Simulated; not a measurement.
# The 1T-PbCl2 bilayer (AA) between two gates, part 3 of 3

Wanted: Fermi level and gate voltage of the 1T-PbCl2 bilayer (AA) as it is charged.

Plane-wave DFT, LDA, built-in PAW (the session's first sound run).

So far. Step 7 (Gated layer, added electrons -3×10¹³ per cm², start …): Against the uncharged case this takes -2.79 V.

### 8. Gated layer, added electrons 10×10¹³ per cm²

input.yaml

```yaml
crystal:
  lattice:
    - [4.2360550315, 0.0, 0.0]
    - [-2.1180275157, 3.6685312691, 0.0]
    - [0.0, 0.0, 47.388382423]
  atoms:
    - { symbol: Cl, position: [0.6666666667, 0.3333333333, 0.4104381497] }
    - { symbol: Pb, position: [0.0, 0.0, 0.4417442655] }
    - { symbol: Cl, position: [0.3333333333, 0.6666666667, 0.4731172141] }
    - { symbol: Cl, position: [0.6666666667, 0.3333333333, 0.5268827859] }
    - { symbol: Pb, position: [0.0, 0.0, 0.5582557345] }
    - { symbol: Cl, position: [0.3333333333, 0.6666666667, 0.5895618503] }
  periodic: [true, true, false]
  symmetry: { detect: true }
total_charge: -0.155402
kpoints:
  mp_grid: { grid: [48, 48, 1] }
  band_path:
    path: [[0, 0, 0], [0.5, 0, 0], [0.33333333, 0.33333333, 0], [0, 0, 0]]
    npoints: 16
hamiltonian:
  xc: lda
scf:
  occupations: { method: fermi_dirac, width: 0.02585 }
  convergence: { dr2_threshold: 1.0e-10 }
output:
  forces: true
  eigenvalues: true
  dos: { projected: true, e_range: [-3, 3], de: 0.01 }
  write_potential: true
  write_density: true
  volumetric_format: npy
  elf: true
external_charges:
  - { charge: 0, barrier: 10, axis: 3, height: 32.438, sigma: 0.25 }
  - { charge: 0.077701, axis: 3, height: 33.938, sigma: 0.5 }
  - { charge: 0, barrier: 10, axis: 3, height: 14.95, sigma: 0.25 }
  - { charge: 0.077701, axis: 3, height: 13.45, sigma: 0.5 }
```

Launch:

```
> dft run input.yaml --threads 4 --pin off --max-ram 12288MiB --backend cpu --events-out ev --progress --plain --runs-dir out
```

Numbers of over 12 decimals in the logs are rounded to 6 here.

The log of the run:

```text
[...]
Crystal: 6 atoms, lattice volume = 736.420 Å³
Basis set: ecut = 420 eV, 14337 PW (Γ)
Bands: 35, of which v1, the nominal top of the filled ones, is band 28 counted from 1 (27 counted from 0)
Symmetry: 6 space group operations
k-points: 217 of 2304 (time reversal used)
[...]
--- Band table (eV; the first three rows and the last of 217) ---
  k-point 0: bands = [... 24 lower, -3.9045, -3.8906, -3.5662, -2.7970, 0.1546, 0.3373, 2.1377, 2.1377, ... 3 higher]
  k-point 1: bands = [... 24 lower, -3.9024, -3.8828, -3.5417, -2.7978, 0.1672, 0.3480, 2.1314, 2.1420, ... 3 higher]
  k-point 2: bands = [... 24 lower, -3.8965, -3.8611, -3.4780, -2.8003, 0.2043, 0.3799, 2.1133, 2.1547, ... 3 higher]
  k-point 216: bands = [... 24 lower, -3.6778, -3.6778, -2.7543, -2.4210, 2.3390, 2.3390, 2.6155, 2.6155, ... 3 higher]
[key lines of the parts left out:]
SCF converged after 12 iterations
Free energy (F): -27387.453514 eV
Fermi energy:    0.506861 eV
```

Run time: 4.8 min. Hardware: 4 threads of Arm Neoverse V1, shared host; peak memory 3.7 GiB; 19 min of CPU time.

Against the uncharged case this takes +6.38 V.

### 9. Gated layer, added electrons -10×10¹³ per cm²

Edit input.yaml of step 8 so:

```diff
@@ -14,3 +14,3 @@
   symmetry: { detect: true }
-total_charge: -0.155402
+total_charge: 0.155402
 kpoints:
@@ -35,4 +35,4 @@
   - { charge: 0, barrier: 10, axis: 3, height: 32.438, sigma: 0.25 }
-  - { charge: 0.077701, axis: 3, height: 33.938, sigma: 0.5 }
+  - { charge: -0.077701, axis: 3, height: 33.938, sigma: 0.5 }
   - { charge: 0, barrier: 10, axis: 3, height: 14.95, sigma: 0.25 }
-  - { charge: 0.077701, axis: 3, height: 13.45, sigma: 0.5 }
+  - { charge: -0.077701, axis: 3, height: 13.45, sigma: 0.5 }
```

The log of the run:

```text
[...]
Crystal: 6 atoms, lattice volume = 736.420 Å³
Basis set: ecut = 420 eV, 14337 PW (Γ)
Bands: 34, of which v1, the nominal top of the filled ones, is band 28 counted from 1 (27 counted from 0)
Symmetry: 6 space group operations
k-points: 217 of 2304 (time reversal used)
[...]
k-point 0: bands = [... 24 lower, -13.5880, -13.2626, -12.9534, -12.5065, -9.4572, -9.2735, -7.5438, -7.5438, ... 2 higher]
  k-point 1: bands = [... 24 lower, -13.5850, -13.2610, -12.9429, -12.5058, -9.4449, -9.2625, -7.5469, -7.5396, ... 2 higher]
  k-point 2: bands = [... 24 lower, -13.5770, -13.2565, -12.9125, -12.5039, -9.4088, -9.2298, -7.5560, -7.5268, ... 2 higher]
  k-point 216: bands = [... 24 lower, -13.2856, -13.2856, -12.3667, -12.0723, -7.2846, -7.2846, -7.0082, -7.0082, ... 2 higher]
[key lines of the parts left out:]
SCF converged after 12 iterations
Free energy (F): -27385.639530 eV
Fermi energy:    -12.166019 eV
```

It took 4.8 min on 4 threads; peak memory 3.6 GiB; 19 min of CPU time.

The density of states has structure finer than the step of the table below, so its rows give means over 0.2 eV, whole bins alone (the curve runs from -3 to 1.99 eV). Peaks (eV: height): -1.50: 23.9, -1.44: 24.8, -1.29: 16.5, -1.09: 23.3, -1.06: 14.9, -0.20: 26.1, -0.14: 18.3.

The density of states by energy, zero at the Fermi level; means over each step:

```tsv
energy (eV)	density of states (states/eV a cell)
-2.8	7.74
-2.6	7.16
-2.4	7.01
-2.2	8.73
-2.0	6.67
-1.8	5.69
-1.6	7.79
-1.4	16.5
-1.2	12.3
-1.0	4.27
-0.8	0.129
-0.6	0.445
-0.4	6.13
-0.2	11.2
0.0	1.76
0.2	0
```

Against the uncharged case this takes -6.29 V.

### 10. The series together

This step: plane-wave DFT, LDA, built-in PAW; charging by gates.

The potential behind each gate is read from every run and counted from the uncharged case.

Voltage on the gate against the layer's Fermi level, from the uncharged case, mean of the two gates. Gate voltage against added electrons:

```tsv
added electrons (10¹³ per cm²)	gate voltage (V)
-10.00	-6.29
-3.00	-2.79
-1.00	-1.78
0.00	0
1.00	1.80
3.00	2.87
10.00	6.38
```

Charge step over voltage step between neighbouring densities. Table of total capacitance by added electrons:

```tsv
added electrons (10¹³ per cm²)	total capacitance (µF/cm²)
-6.50	3.21
-2.00	3.16
-0.50	0.901
0.50	0.888
2.00	3.00
6.50	3.19
```

By hand: 10¹³ electrons per cm² are 0.001 e/Å², which by Gauss's law end a field of 0.181 V/Å. At 10×10¹³ holes per cm², shared by two gates, the field towards a gate is 0.905 V/Å, which over the 6 Å from the outer atoms would drop 5.43 V; the run needs 6.29 V.

### 11. A changed input

This step: plane-wave DFT, LDA, built-in PAW, but for the change named below.

A run with a changed input: it repeats the earlier run at 1 × 10¹³ added electrons per cm² with magnetization to spin_polarized: true, scf.mixing.preconditioner to none, scf.occupations.method from fermi_dirac to methfessel_paxton and scf.occupations.width from 0.02585 to 0.025.

input.yaml

```yaml
crystal:
  lattice:
    - [4.2360550315, 0.0, 0.0]
    - [-2.1180275157, 3.6685312691, 0.0]
    - [0.0, 0.0, 47.388382423]
  atoms:
    - { symbol: Cl, position: [0.6666666667, 0.3333333333, 0.4104381497], spin: 2.0 }
    - { symbol: Pb, position: [0.0, 0.0, 0.4417442655], spin: 3.0 }
    - { symbol: Cl, position: [0.3333333333, 0.6666666667, 0.4731172141], spin: 1.0 }
    - { symbol: Cl, position: [0.6666666667, 0.3333333333, 0.5268827859], spin: 3.0 }
    - { symbol: Pb, position: [0.0, 0.0, 0.5582557345], spin: 3.0 }
    - { symbol: Cl, position: [0.3333333333, 0.6666666667, 0.5895618503], spin: 3.0 }
  periodic: [true, true, false]
  symmetry: { detect: true }
total_charge: -0.01554
kpoints:
  mp_grid: { grid: [48, 48, 1] }
hamiltonian:
  xc: lda
scf:
  occupations: { method: methfessel_paxton, width: 0.025 }
  convergence: { dr2_threshold: 1.0e-10 }
  mixing: { preconditioner: none }
output:
  forces: true
  eigenvalues: true
  write_potential: true
  write_density: true
  volumetric_format: npy
external_charges:
  - { charge: 0, barrier: 10, axis: 3, height: 32.438, sigma: 0.25 }
  - { charge: 0.00777, axis: 3, height: 33.938, sigma: 0.5 }
  - { charge: 0, barrier: 10, axis: 3, height: 14.95, sigma: 0.25 }
  - { charge: 0.00777, axis: 3, height: 13.45, sigma: 0.5 }
magnetization:
  spin_polarized: true
```

The log of the run:

```text
[...]
Crystal: 6 atoms, lattice volume = 736.420 Å³
Basis set: ecut = 420 eV, 14337 PW (Γ)
Bands: 43, of which v1, the nominal top of the filled ones, is band 28 counted from 1 (27 counted from 0)
Symmetry: 6 space group operations
[...]
k-points: 217 of 2304 (time reversal used)
[...]
Starting moments: Σ|m| = 15 μB on 6 of 6 sites
[...]
SCF iter   1: F=—  HF=-27381.346241 eV  |F-HF|=—  |Δ(HF+E_count)|=         —  Δρ=4.70e-2 (↑4.40e-2 ↓4.70e-2)  dr2=2.92e0  dr2_m=1.37e1  M=0.016 μB ∫|m|=0.901 μB  β_m=0.30  ethr=3.10e-3  ⟨swp⟩=24.8  Hψ=182690  notcnv=0  defer=3
[...]
SCF iter   7: F=—  HF=-27387.079873 eV  |F-HF|=—  |Δ(HF+E_count)|=   1.04e-1  S|Δr|=    0.00e0  Δρ=5.78e-3 (↑5.78e-3 ↓5.75e-3)  dr2=1.04e-4  dr2_m=2.24e-1  M=0.012 μB ∫|m|=0.169 μB  β_m=0.30  ethr=1.86e-6  ⟨swp⟩=3.0  Hψ=36044  notcnv=0  defer=1879
[...]
spin-set hold released at iteration 7 (site moments contracting): the magnetisation degrees of freedom join the quasi-Newton model from the next iteration; the mixer history was flushed
SCF iter   8: F=—  HF=-27387.133061 eV  |F-HF|=—  |Δ(HF+E_count)|=   5.32e-2  S|Δr|=    0.00e0  Δρ=4.13e-3 (↑4.13e-3 ↓4.11e-3)  dr2=4.64e-5  dr2_m=1.15e-1  M=0.008 μB ∫|m|=0.129 μB  β_m=0.65  ethr=1.86e-7  ⟨swp⟩=4.4  Hψ=47425  notcnv=0  defer=1879
[...]
SCF iter  21: F=-27387.189335 eV  HF=-27387.189335 eV  |F-HF|=6.55e-11  |Δ(HF+E_count)|=  4.73e-11  S|Δr|=    0.00e0  Δρ=8.88e-9 (↑6.69e-9 ↓8.88e-9)  dr2=9.31e-12  dr2_m=1.49e-13  M=-0.000 μB ∫|m|=0.000 μB  ethr=1.00e-12  ⟨swp⟩=6.0  Hψ=82039  notcnv=0
SCF 1 converged in 21 iterations: F = -27387.189335 eV  dr2 = 9.31e-12
[...]
WARN: the starting moments were not kept: the SCF closed with an absolute magnetisation of 3.2e-7 μB, where they sum to 15 μB in size (6 sites). That is at most 0.1 of that sum. Measured as dr2_m measures the in/out step, that magnetisation stands 4.8e-15 eV from none, at or under the dr2_threshold of 1.0e-10 eV: it is no larger than a step whose dr2_m would equal this threshold. The system may hold no moment; this S [...]
[...]
this state was not tested for a lower state beside it, because cold or Methfessel-Paxton smearing, or corrected tetrahedra, fill the levels in a way that the test cannot read (fill_not_monotonic; see scf.lower_state_search)
SCF converged after 21 iterations
Magnetization: -0.0000 μB (28.0078 up, 28.0078 down)
Absolute magnetization: 0.0000 μB (∫|ρ↑−ρ↓|, with the PAW one-centre terms)
[...]
Per-site moments (μB) at R_I (Å): [(-1.794527071840028e-8, 1.179944), (-1.033309910094749e-8, 1.179944), (4.246943771107927e-8, 1.180623), (1.7671625054238816e-8, 1.180623), (-2.0536307781105334e-8, 1.179944), (2.131062187047139e-8, 1.179944)]
Free energy (F): -27387.189335 eV
[...]
Internal energy: -27387.189351 eV  (E = F + TS)
E sigma→0 (E₀):  -27387.189339 eV
Entropy (-TS):   0.000016 eV (0.003 meV/atom)
Fermi energy:    -4.069087 eV
[...]
--- Forces (eV/Å), atoms and charges each counted from 1 ---
  atom   1  Cl     0.00000000     0.00000000    -0.01344566
  atom   2  Pb    -0.00000000    -0.00000000     0.02249370
  atom   3  Cl    -0.00000000    -0.00000000    -0.00873231
  atom   4  Cl     0.00000000     0.00000000     0.00873423
  atom   5  Pb     0.00000000     0.00000000    -0.02249708
  atom   6  Cl    -0.00000000    -0.00000000     0.01344707
  external charge   1     0.00000000     0.00000000     0.00011377
  external charge   2     0.00000000     0.00000000    -0.00035149
  external charge   3     0.00000000     0.00000000    -0.00011363
  external charge   4     0.00000000     0.00000000     0.00035149
  max |Σ_I F_I| component, the external charges' with the atoms': 8.47e-8 eV/Å
--- Band table (eV; the first three rows and the last of 434) ---
  k-point 0 ↑: bands = [... 24 lower, -8.2280, -8.0351, -7.7433, -7.1160, -4.1298, -3.9464, -2.1746, -2.1746, ... 11 higher]
  k-point 1 ↑: bands = [... 24 lower, -8.2248, -8.0308, -7.7271, -7.1162, -4.1173, -3.9354, -2.1785, -2.1703, ... 11 higher]
  k-point 2 ↑: bands = [... 24 lower, -8.2159, -8.0186, -7.6815, -7.1170, -4.0805, -3.9030, -2.1901, -2.1575, ... 11 higher]
  k-point 216 ↓: bands = [... 24 lower, -7.9474, -7.9474, -7.0235, -6.7060, -1.9389, -1.9389, -1.6602, -1.6602, ... 11 higher]
```

Wall time 15 min (4 threads); peak memory 7.3 GiB; 60 min of CPU time.

Numbers from this step:

* potential beyond the upper barrier and gate, less the barrier, from the Fermi level: 4.069 eV

```tsv
quantity	this run	earlier run	difference
potential beyond the upper barrier and gate, less the barrier, from the Fermi level (eV)	4.069	4.073	-0.0038
```

Nothing in the table moves by 0.01 in its unit. The run took 21 SCF cycles against 13.

### 12. A changed input

Another changed input: it repeats the earlier run at 1 × 10¹³ added electrons per cm² with scf.lower_state_search to standard and hamiltonian.dispersion to d4.

input.yaml, the sections that differ from step 11:

```yaml
crystal:
  lattice:
    - [4.2360550315, 0.0, 0.0]
    - [-2.1180275157, 3.6685312691, 0.0]
    - [0.0, 0.0, 47.388382423]
  atoms:
    - { symbol: Cl, position: [0.6666666667, 0.3333333333, 0.4104381497] }
    - { symbol: Pb, position: [0.0, 0.0, 0.4417442655] }
    - { symbol: Cl, position: [0.3333333333, 0.6666666667, 0.4731172141] }
    - { symbol: Cl, position: [0.6666666667, 0.3333333333, 0.5268827859] }
    - { symbol: Pb, position: [0.0, 0.0, 0.5582557345] }
    - { symbol: Cl, position: [0.3333333333, 0.6666666667, 0.5895618503] }
  periodic: [true, true, false]
  symmetry: { detect: true }
hamiltonian:
  xc: lda
  dispersion: d4
scf:
  occupations: { method: fermi_dirac, width: 0.02585 }
  convergence: { dr2_threshold: 1.0e-10 }
  lower_state_search: standard
# total_charge, kpoints, output, external_charges: as in step 11
# magnetization: removed
```

The log of the run:

```text
Warning: the engine holds no damping parameters fitted to this dispersion correction and functional, so the run takes those fitted to pbe (hamiltonian.dispersion, under Limitations)
[...]
Crystal: 6 atoms, lattice volume = 736.420 Å³
Basis set: ecut = 420 eV, 14337 PW (Γ)
Bands: 35, of which v1, the nominal top of the filled ones, is band 28 counted from 1 (27 counted from 0)
Symmetry: 6 space group operations
k-points: 217 of 2304 (time reversal used)
[...]
SCF iter   1: F=—  HF=-27389.483126 eV  |F-HF|=—  |Δ(HF+E_count)|=         —  Δρ=1.40e-2  dr2=3.19e0  ethr=3.10e-3  ⟨swp⟩=18.1  Hψ=64356  notcnv=0
[...]
SCF iter  13: F=-27388.460405 eV  HF=-27388.460405 eV  |F-HF|=1.27e-10  |Δ(HF+E_count)|=  4.26e-10  Δρ=5.78e-8  dr2=3.00e-11  ethr=1.00e-12  ⟨swp⟩=24.0  Hψ=67312  notcnv=0
SCF 1 converged in 13 iterations: F = -27388.460405 eV  dr2 = 3.00e-11
[...]
SCF converged after 13 iterations
Free energy (F): -27388.460405 eV
[...]
Internal energy: -27388.459890 eV  (E = F + TS)
E sigma→0 (E₀):  -27388.460148 eV
Entropy (-TS):   -0.000515 eV (-0.086 meV/atom)
Fermi energy:    -4.072836 eV
[...]
--- Forces (eV/Å), atoms and charges each counted from 1 ---
  atom   1  Cl     0.00000000     0.00000000     0.04783671
  atom   2  Pb     0.00000000    -0.00000000     0.09137570
  atom   3  Cl     0.00000000     0.00000000     0.01800206
  atom   4  Cl     0.00000000     0.00000000    -0.01800246
  atom   5  Pb     0.00000000     0.00000000    -0.09137574
  atom   6  Cl    -0.00000000     0.00000000    -0.04783609
  external charge   1     0.00000000     0.00000000     0.00011377
  external charge   2     0.00000000     0.00000000    -0.00035149
  external charge   3     0.00000000     0.00000000    -0.00011363
  external charge   4     0.00000000     0.00000000     0.00035149
  max |Σ_I F_I| component, the external charges' with the atoms': 3.15e-7 eV/Å
--- Band table (eV; the first three rows and the last of 217) ---
  k-point 0: bands = [... 24 lower, -8.2279, -8.0351, -7.7433, -7.1159, -4.1298, -3.9464, -2.1745, -2.1745, ... 3 higher]
  k-point 1: bands = [... 24 lower, -8.2247, -8.0308, -7.7270, -7.1161, -4.1173, -3.9354, -2.1785, -2.1702, ... 3 higher]
  k-point 2: bands = [... 24 lower, -8.2159, -8.0186, -7.6815, -7.1170, -4.0805, -3.9030, -2.1901, -2.1574, ... 3 higher]
  k-point 216: bands = [... 24 lower, -7.9474, -7.9474, -7.0235, -6.7060, -1.9389, -1.9389, -1.6602, -1.6602, ... 3 higher]
```

The job ended after 4.7 min (4 threads; peak memory 3.7 GiB).

Numbers from this step:

```yaml
energy_at_zero_smearing: -27388.4601 eV
potential_beyond_the_upper_barrier_and_gate_less_the_barrier_from_the_fermi_level: 4.073 eV
```

Force by atom:

```tsv
atom	x (eV/Å)	y (eV/Å)	z (eV/Å)	size
Cl1	0.0000	0.0000	0.0478	0.0478
Pb2	0.0000	0.0000	0.0914	0.0914
Cl3	0.0000	0.0000	0.0180	0.0180
Cl4	0.0000	0.0000	-0.0180	0.0180
Pb5	0.0000	0.0000	-0.0914	0.0914
Cl6	0.0000	0.0000	-0.0478	0.0478
```

```tsv
quantity	this run	earlier run	difference
potential beyond the upper barrier and gate, less the barrier, from the Fermi level (eV)	4.073	4.073	0
```

Nothing in the table moves by 0.01 in its unit.

### 13. Results

```json
{
  "gap with uncharged gates": "2.58 eV",
  "gate voltage at 10×10¹³ holes per cm²": "-6.29 V",
  "gate voltage at 10×10¹³ electrons per cm²": "+6.38 V",
  "total capacitance near 6.5×10¹³ holes per cm²": "3.21 µF/cm²"
}
```

**Reading.** Putting 10×10¹³ holes per cm² on the layer takes -6.29 V on the gates; how far the Fermi level moves against the bands is taken for single layers without spin and with an even electron count alone. Between the first holes and the first electrons the voltage runs over 3.58 V: the drop across the plates for that charge, plus the way of the Fermi level through the region of the 2.58 eV gap. The zero of the voltage lies where the smearing puts the uncharged Fermi level. Plates 6 Å apart on both sides would give 2.95 µF/cm² in vacuum; the computed total runs from 0.89 to 3.21 µF/cm². A value over that of the plates means that the screening charge has its centre outside the outer atoms; a low density of states works the other way. Few carriers sample few k-points, so the slopes at the lowest densities depend on the mesh and on the temperature. The gates are charged sheets behind model barriers, not atoms. Spin-orbit coupling is left out, which matters for the bands of elements this heavy.

[Logs are printed without paths, hosts, clocks, repeated set-up lines and the standing remarks that a program may print on its own settings, such as how far it seeks lower states.]

[Hosts, paths, dates, database ids (printed as entryN), source tags and the programs' standing remarks are cut or masked in the printed files.]

[Maps of the electrostatic potential energy from the program leave out the sawtooth potential of an applied field or a dipole correction, so their vacuum need not be flat; planar profiles and work functions include it.]
